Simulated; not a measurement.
**The 3-layer 1T-ZrS2 (AA) between two gates**

Aim: screening and gap of the neutral 3-layer 1T-ZrS2 (AA) between oppositely charged gates.

Method: plane-wave DFT, PBE-D3(BJ), built-in PAW (set soft_1); PAW set soft_1, in the first sound run; inputs show where later runs differ.

Most raw output is cut from this account.

### 1. Starting point

The cell holds 9 atoms: 6 S and 3 Zr. Its edges and angles: a = 3.680 Å, b = 3.680 Å, c = 61.952 Å, α = 90.0°, β = 90.0°, γ = 120.0°. Regions: layer 1: 1T-ZrS2, 3 atoms (2 S and 1 Zr); layer 2: 1T-ZrS2, 3 atoms (2 S and 1 Zr); layer 3: 1T-ZrS2, 3 atoms (2 S and 1 Zr). Vacuum lies along c.

### 2. Relaxing the slab

The starting cell is a guess, so the in-plane lattice and the atoms are relaxed first, with the slab cut off from its images along the normal.

File input.yaml:

```yaml
crystal:
  lattice:
    - [3.68, 0.0, 0.0]
    - [-1.84, 3.1869734859, 0.0]
    - [0.0, 0.0, 61.9524123884]
  atoms:
    - { symbol: S, position: [0.6666666667, 0.3333333333, 0.3752880494] }
    - { symbol: Zr, position: [0.0, 0.0, 0.4007172781] }
    - { symbol: S, position: [0.3333333333, 0.6666666667, 0.4261465068] }
    - { symbol: S, position: [0.6666666667, 0.3333333333, 0.4745707713] }
    - { symbol: Zr, position: [0.0, 0.0, 0.5] }
    - { symbol: S, position: [0.3333333333, 0.6666666667, 0.5254292287] }
    - { symbol: S, position: [0.6666666667, 0.3333333333, 0.5738534932] }
    - { symbol: Zr, position: [0.0, 0.0, 0.5992827219] }
    - { symbol: S, position: [0.3333333333, 0.6666666667, 0.6247119506] }
  periodic: [true, true, false]
kpoints:
  mp_grid: { grid: [12, 12, 1] }
hamiltonian:
  xc: pbe
  dispersion: d3bj
  pseudopotentials: { kind: paw, paw: { folder: soft_1 } }
scf:
  occupations: { method: fermi_dirac, width: 0.05 }
  convergence: { dr2_threshold: 1.0e-09 }
relax:
  f_tol: 0.004
  max_steps: 90
  cell: {}
output:
  write_potential: true
  write_density: true
  volumetric_format: npy
```

The run is started by

```bash
> dft run input.yaml --threads 4 --pin off --max-ram 8192MiB --backend cpu --events-out ev --progress --plain --runs-dir out
```

It took 86 s on 4 threads of Arm Neoverse V2, shared host; peak memory 1.5 GiB.

Step by step:

```tsv
step	energy less that of the first step (eV)	largest force component (eV/Å)	volume (Å³)
1	0.0000	1.3605	726.58
2	-0.3633	0.9177	712.45
3	-0.5779	0.0808	713.50
4	-0.6104	0.0595	709.32
5	-0.6139	0.0280	710.22
6	-0.6155	0.0079	710.72
7	-0.6158	0.0014	710.71
8*	-0.6155	0.0014	710.71
```

Relaxation steps marked * repeat the geometry before them on a plane-wave basis chosen anew for their cell, so energy and pressure can jump there.

Forces are held to the 12 operations that the run works with; a distortion that breaks them can't arise in this run.

```tsv
cell as run	before	after	change
a (Å)	3.680	3.640	-1.1 %
b (Å)	3.680	3.640	-1.1 %
```

The atoms that moved most (Å, along periodic axes as changes of fractional coordinates times the final cell, across vacuum about the mean position):

```tsv
atom	dx	dy	dz	length
S9	0.000	0.000	-0.534	0.534
S1	0.000	0.000	0.534	0.534
Zr8	0.000	0.000	-0.421	0.421
Zr2	0.000	0.000	0.421	0.421
S7	0.000	0.000	-0.305	0.305
S3	0.000	0.000	0.305	0.305
S6	0.000	0.000	-0.117	0.117
S4	0.000	0.000	0.117	0.117
```

The lattice constant a goes from 3.680 to 3.640 Å.

### 3. Gated layer, displacement field 0

The slab is cut off from its images along the normal. Two sheets of opposite charge stand for the gates, so the stack stays neutral in a displacement field; barriers ahead of the sheets keep electrons from leaking to them. The uncharged case sets the zero.

The cell differs from the one that the last finished run ended in (c 61.952 → 59.884 Å).

File input.yaml:

```yaml
crystal:
  lattice:
    - [3.639589531, 0.0, 0.0]
    - [-1.8197947655, 3.1519769932, 0.0]
    - [0.0, 0.0, 59.8839785319]
  atoms:
    - { symbol: S, position: [0.6666666667, 0.3333333333, 0.3799012784] }
    - { symbol: Zr, position: [0.0, 0.0, 0.4043238278] }
    - { symbol: S, position: [0.3333333333, 0.6666666667, 0.4286954066] }
    - { symbol: S, position: [0.6666666667, 0.3333333333, 0.4756405073] }
    - { symbol: Zr, position: [0.0, 0.0, 0.5] }
    - { symbol: S, position: [0.3333333333, 0.6666666667, 0.5243594927] }
    - { symbol: S, position: [0.6666666667, 0.3333333333, 0.5713045934] }
    - { symbol: Zr, position: [0.0, 0.0, 0.5956761722] }
    - { symbol: S, position: [0.3333333333, 0.6666666667, 0.6200987216] }
  periodic: [true, true, false]
  symmetry: { detect: true }
kpoints:
  mp_grid: { grid: [24, 24, 1] }
  band_path:
    path: [[0, 0, 0], [0.5, 0, 0], [0.33333333, 0.33333333, 0], [0, 0, 0]]
    npoints: 16
hamiltonian:
  xc: pbe
  dispersion: d3bj
  pseudopotentials: { kind: paw, paw: { folder: soft_1 } }
scf:
  occupations: { method: fermi_dirac, width: 0.02585 }
  convergence: { dr2_threshold: 1.0e-10 }
output:
  forces: true
  eigenvalues: true
  dos: { projected: true, e_range: [-3, 3], de: 0.01 }
  write_potential: true
  write_density: true
  volumetric_format: npy
  elf: true
external_charges:
  - { charge: 0, barrier: 10, axis: 3, height: 40.634, sigma: 0.25 }
  - { charge: 0, barrier: 10, axis: 3, height: 19.25, sigma: 0.25 }
```

Run time: 95 s. Hardware: 4 threads; peak memory 2.2 GiB; 6.3 min of CPU time.

Numbers from this step:

* gap on the k-mesh: 0.9734 eV
* gap along the path: 0.9734 eV
* smallest direct gap along the path: 1.625 eV
* gap, the smaller of path and mesh: 0.9734 eV
* potential beyond the upper barrier and gate, less the barrier, from the Fermi level: 5.862 eV

Running mean over a fixed 2.5 Å (it still follows the layers) of the planar mean; beyond a gate it holds the 10 eV model barrier. Electron's electrostatic potential energy less the Fermi level against z:

```tsv
z (Å)	electron's electrostatic potential energy less the Fermi level (eV)
5	15.9
6	15.9
7	15.9
8	15.9
9	15.9
10	15.9
11	15.9
12	15.9
13	15.9
14	15.9
15	15.9
16	15.9
17	15.9
18	15.4
19	11.9
20	7.85
21	4.83
22	0.403
23	-5.64
24	-8.87
25	-8.08
26	-1.93
27	1.08
28	-1.15
29	-7.24
30	-8.55
31	-6.63
32	-0.638
33	1.02
34	-2.60
35	-8.42
36	-8.83
37	-4.83
38	0.965
39	5.15
40	8.31
41	12.3
42	15.4
43	15.9
44	15.9
45	15.9
46	15.9
47	15.9
48	15.9
49	15.9
50	15.9
51	15.9
52	15.9
53	15.9
54	15.9
55	15.9
```

The density of states has structure finer than the step of the table below, so its rows give means over 0.2 eV, whole bins alone (the curve runs from -3 to 1.93 eV). Peaks (eV: height): -2.95: 22.4, -2.89: 20.1, -2.86: 23.4, -2.65: 17.8, -2.58: 18.2, -2.46: 15.6, -1.72: 12.8.

The density of states by energy, zero at the Fermi level of the run, which the smearing sets inside the gap; means over each step:

```tsv
energy (eV)	density of states (states/eV a cell)
-2.8	12.7
-2.6	14.4
-2.4	8.98
-2.2	6.32
-2.0	6.40
-1.8	9.58
-1.6	10.2
-1.4	8.63
-1.2	7.23
-1.0	5.08
-0.8	2.51
-0.6	2.41
-0.4	0.00166
-0.2	0
0.0	0
0.2	0
0.4	0.0586
0.6	2.23
0.8	3.94
1.0	4.66
1.2	7.68
1.4	6.83
1.6	5.26
1.8	4.54
```

Projected DOS per atom over height of the atomic layer and energy from the Fermi level. Layers: S Zr S S Zr S S Zr S from below.

Ten even steps from '0' (0.00 states/eV) to '9' (2.09 states/eV), each cell a mean:
```
050050050
060060060
181181181
181181181
050050050
040030040
000000000
000000000
000000000
000000000
000000000
101202101
303202303
404303404
515616515
716515617
717616717
414414414
313424313
636636636
748747847
989878989
```
Columns: height of the atomic layer (Å) from 22.8 to 37.1 (not evenly spaced); rows upwards: energy from the Fermi level (eV) from -2.98 to 1.92.

The electronic bands at the labelled points (eV, zero at the Fermi level of the run, which the smearing sets inside the gap):

```tsv
point	band 33	band 34	band 35	band 36	band 37	band 38	band 39	band 40
Γ	-0.55	-0.55	-0.50	-0.50	1.13	1.13	1.16	1.16
halfway	-1.31	-1.27	-1.04	-0.77	0.91	0.94	0.97	2.30
M	-1.62	-1.47	-1.36	-1.28	0.48	0.57	0.62	2.93
halfway	-2.19	-1.94	-1.76	-1.58	1.17	1.28	1.38	2.82
K	-2.27	-2.27	-2.13	-1.90	1.87	1.93	1.97	2.48
halfway	-2.06	-1.15	-1.07	-1.01	1.46	1.54	1.61	1.75
Γ	-0.55	-0.55	-0.50	-0.50	1.13	1.13	1.16	1.16
```

ELF in the ca plane at fractional y = 0.000, with atoms of Zr within 0.2 Å of it. It is the smooth field of the valence electrons, not physical close to the nuclei.

Ten even steps from '0' (0.00) to '9' (0.79), each cell a mean:
```
00000000000000000000017968820000000002886871
00000000000000000013314899512310001321589841
00000000000000001357752333247741014775233325
00000000000000013589996212589972027998521268
00000000000000014689998423799983038999742489
00000000000000013689997323699973027999632379
00000000000000002468874211368862016887311247
00000000000000000134532576324531003542367633
00000000000000000001116989721110000111798961
00000000000000000000018826930000000002962782
```
Columns run along c (16.0 Å, from fractional 0.26 to 0.53 of the cell), rows up along a (3.6 Å). Atoms in or near the plane, at fractional coordinates: Zr at (0.40, 0.00), Zr at (0.50, 0.00).

Valence density in the ca plane at fractional y = 0.000, with atoms of Zr within 0.2 Å of it. It is the smooth field of the valence electrons, not physical close to the nuclei.

Ten steps, logarithmic in the rise over the least value, from '0' (0.0 e/Å³) to '9' (4.1 e/Å³), each cell a mean:
```
00000000000000000011247999852110001124899974
00000000000000000012336888643211011234688864
00000000000000000123344555444321112344455544
00000000000000000134444333444432123444433344
00000000000000000234554333445432123454433345
00000000000000000134444333445432123454433344
00000000000000000123444444444332112344444444
00000000000000000112335677543221112234577654
00000000000000000011237999742210001224799974
00000000000000000011248999852110001125899984
```
Columns run along c (16.0 Å, from fractional 0.26 to 0.53 of the cell), rows up along a (3.6 Å). Atoms in or near the plane, at fractional coordinates: Zr at (0.40, 0.00), Zr at (0.50, 0.00).

Electrostatic potential energy in the ca plane at fractional y = 0.000, with atoms of Zr within 0.2 Å of it. With pseudopotentials it is smooth inside the atoms' cores, unlike the true potential.

Ten even steps from '0' (-60 eV) to '9' (10 eV), each cell a mean:
```
99999999999888888888763000157888888876200026
99999999999888888888775211467888888876411257
99999999999888888888777655677888888877655567
99999999999888888887777777777788888777777777
99999999999888888887777777777788888777777777
99999999999888888887777777777788888777777777
99999999999888888888777666777888888877766677
99999999999888888888776433577888888877533467
99999999999888888888764000267888888876300036
99999999999888888888762000157888888875100026
```
Columns run along c (16.0 Å, from fractional 0.26 to 0.53 of the cell; values clipped at the 3rd and 97th percentile), rows up along a (3.6 Å). Atoms in or near the plane, at fractional coordinates: Zr at (0.40, 0.00), Zr at (0.50, 0.00).

The gap, the smaller of path and mesh, is 0.973 eV.

### 4. Gated layer, displacement field 0.905 V/nm

input.yaml: that of step 3 with these lines changed.

```diff
@@ -32,3 +32,2 @@
   eigenvalues: true
-  dos: { projected: true, e_range: [-3, 3], de: 0.01 }
   write_potential: true
@@ -36,5 +35,6 @@
   volumetric_format: npy
-  elf: true
 external_charges:
   - { charge: 0, barrier: 10, axis: 3, height: 40.634, sigma: 0.25 }
+  - { charge: -0.005736, axis: 3, height: 42.134, sigma: 0.5 }
   - { charge: 0, barrier: 10, axis: 3, height: 19.25, sigma: 0.25 }
+  - { charge: 0.005736, axis: 3, height: 17.75, sigma: 0.5 }
```

The job ended after 1.8 min (4 threads; peak memory 1.9 GiB; 7 min of CPU time).

This step gave:

```
gap along the path                                                                  : 0.8924 eV
smallest direct gap along the path                                                  : 1.519 eV
gap, the smaller of path and mesh                                                   : 0.8924 eV
potential beyond the upper barrier and gate, less the barrier, from the Fermi level : 6.322 eV
```

Electronic bands along the path, in eV, zero at the Fermi level of the run, which the smearing sets inside the gap:

```tsv
point	band 33	band 34	band 35	band 36	band 37	band 38	band 39	band 40
Γ	-0.56	-0.56	-0.44	-0.44	1.08	1.08	1.15	1.15
halfway	-1.28	-1.27	-1.03	-0.75	0.86	0.94	1.04	2.26
M	-1.64	-1.47	-1.32	-1.27	0.45	0.56	0.67	2.86
halfway	-2.16	-1.95	-1.76	-1.56	1.15	1.28	1.42	2.77
K	-2.25	-2.23	-2.13	-1.88	1.84	1.92	2.03	2.46
halfway	-1.99	-1.18	-1.07	-0.96	1.43	1.53	1.65	1.74
Γ	-0.56	-0.56	-0.44	-0.44	1.08	1.08	1.15	1.15
```

The gap, the smaller of path and mesh, is 0.892 eV.

### 5. Gated layer, displacement field 1.81 V/nm

input.yaml: that of step 4 with these lines changed.

```diff
@@ -37,4 +37,4 @@
   - { charge: 0, barrier: 10, axis: 3, height: 40.634, sigma: 0.25 }
-  - { charge: -0.005736, axis: 3, height: 42.134, sigma: 0.5 }
+  - { charge: -0.011472, axis: 3, height: 42.134, sigma: 0.5 }
   - { charge: 0, barrier: 10, axis: 3, height: 19.25, sigma: 0.25 }
-  - { charge: 0.005736, axis: 3, height: 17.75, sigma: 0.5 }
+  - { charge: 0.011472, axis: 3, height: 17.75, sigma: 0.5 }
```

Wall time 1.8 min (4 threads); peak memory 1.9 GiB.

Electronic bands along the path, in eV, zero at the Fermi level of the run, which the smearing sets inside the gap:

```tsv
point	band 33	band 34	band 35	band 36	band 37	band 38	band 39	band 40
Γ	-0.57	-0.56	-0.36	-0.36	1.00	1.00	1.15	1.15
halfway	-1.31	-1.20	-1.03	-0.72	0.79	0.95	1.12	2.19
M	-1.68	-1.48	-1.26	-1.24	0.39	0.56	0.74	2.79
halfway	-2.11	-1.99	-1.75	-1.51	1.09	1.28	1.48	2.69
K	-2.20	-2.15	-2.13	-1.84	1.77	1.92	2.11	2.41
halfway	-1.91	-1.24	-1.08	-0.88	1.38	1.53	1.65	1.75
Γ	-0.57	-0.56	-0.36	-0.36	1.00	1.00	1.15	1.15
```

The gap, the smaller of path and mesh, is 0.750 eV.

### 6. Gated layer, displacement field 2.71 V/nm

input.yaml: that of step 5 with these lines changed.

```diff
@@ -37,4 +37,4 @@
   - { charge: 0, barrier: 10, axis: 3, height: 40.634, sigma: 0.25 }
-  - { charge: -0.011472, axis: 3, height: 42.134, sigma: 0.5 }
+  - { charge: -0.017208, axis: 3, height: 42.134, sigma: 0.5 }
   - { charge: 0, barrier: 10, axis: 3, height: 19.25, sigma: 0.25 }
-  - { charge: 0.011472, axis: 3, height: 17.75, sigma: 0.5 }
+  - { charge: 0.017208, axis: 3, height: 17.75, sigma: 0.5 }
```

The job ended after 1.8 min (4 threads; peak memory 1.9 GiB).

Electronic bands along the path, in eV, zero at the Fermi level of the run, which the smearing sets inside the gap:

```tsv
point	band 33	band 34	band 35	band 36	band 37	band 38	band 39	band 40
Γ	-0.58	-0.54	-0.28	-0.28	0.92	0.92	1.15	1.15
halfway	-1.36	-1.13	-1.03	-0.67	0.71	0.95	1.20	2.11
M	-1.71	-1.49	-1.21	-1.18	0.31	0.56	0.82	2.71
halfway	-2.05	-2.04	-1.74	-1.45	1.02	1.28	1.56	2.61
K	-2.14	-2.14	-2.07	-1.78	1.69	1.92	2.19	2.35
halfway	-1.83	-1.31	-1.08	-0.80	1.30	1.51	1.61	1.80
Γ	-0.58	-0.54	-0.28	-0.28	0.92	0.92	1.15	1.15
```

The gap, the smaller of path and mesh, is 0.597 eV.

### 7. Gated layer, displacement field 3.62 V/nm

input.yaml: that of step 6 with these lines changed.

```diff
@@ -32,2 +32,3 @@
   eigenvalues: true
+  dos: { projected: true, e_range: [-3, 3], de: 0.01 }
   write_potential: true
@@ -35,6 +36,7 @@
   volumetric_format: npy
+  elf: true
 external_charges:
   - { charge: 0, barrier: 10, axis: 3, height: 40.634, sigma: 0.25 }
-  - { charge: -0.017208, axis: 3, height: 42.134, sigma: 0.5 }
+  - { charge: -0.022944, axis: 3, height: 42.134, sigma: 0.5 }
   - { charge: 0, barrier: 10, axis: 3, height: 19.25, sigma: 0.25 }
-  - { charge: 0.017208, axis: 3, height: 17.75, sigma: 0.5 }
+  - { charge: 0.022944, axis: 3, height: 17.75, sigma: 0.5 }
```

It took 1.8 min on 4 threads; peak memory 2.1 GiB; 7.3 min of CPU time.

The gap, the smaller of path and mesh, is 0.440 eV.

### 8. Gated layer, displacement field -1.81 V/nm

input.yaml: that of step 7 with these lines changed.

```diff
@@ -39,4 +39,4 @@
   - { charge: 0, barrier: 10, axis: 3, height: 40.634, sigma: 0.25 }
-  - { charge: -0.022944, axis: 3, height: 42.134, sigma: 0.5 }
+  - { charge: 0.011472, axis: 3, height: 42.134, sigma: 0.5 }
   - { charge: 0, barrier: 10, axis: 3, height: 19.25, sigma: 0.25 }
-  - { charge: 0.022944, axis: 3, height: 17.75, sigma: 0.5 }
+  - { charge: -0.011472, axis: 3, height: 17.75, sigma: 0.5 }
```

Run time: 1.8 min. Hardware: 4 threads; peak memory 2.1 GiB; 7.3 min of CPU time.

(Continued in part 2 of 2.)

[Logs are printed without paths, hosts, clocks, repeated set-up lines and the standing remarks that a program may print on its own settings, such as how far it seeks lower states.]

[Hosts, paths, dates, database ids (printed as entryN), source tags and the programs' standing remarks are cut or masked in the printed files.]

[Maps of the electrostatic potential energy from the program leave out the sawtooth potential of an applied field or a dipole correction, so their vacuum need not be flat; planar profiles and work functions include it.]
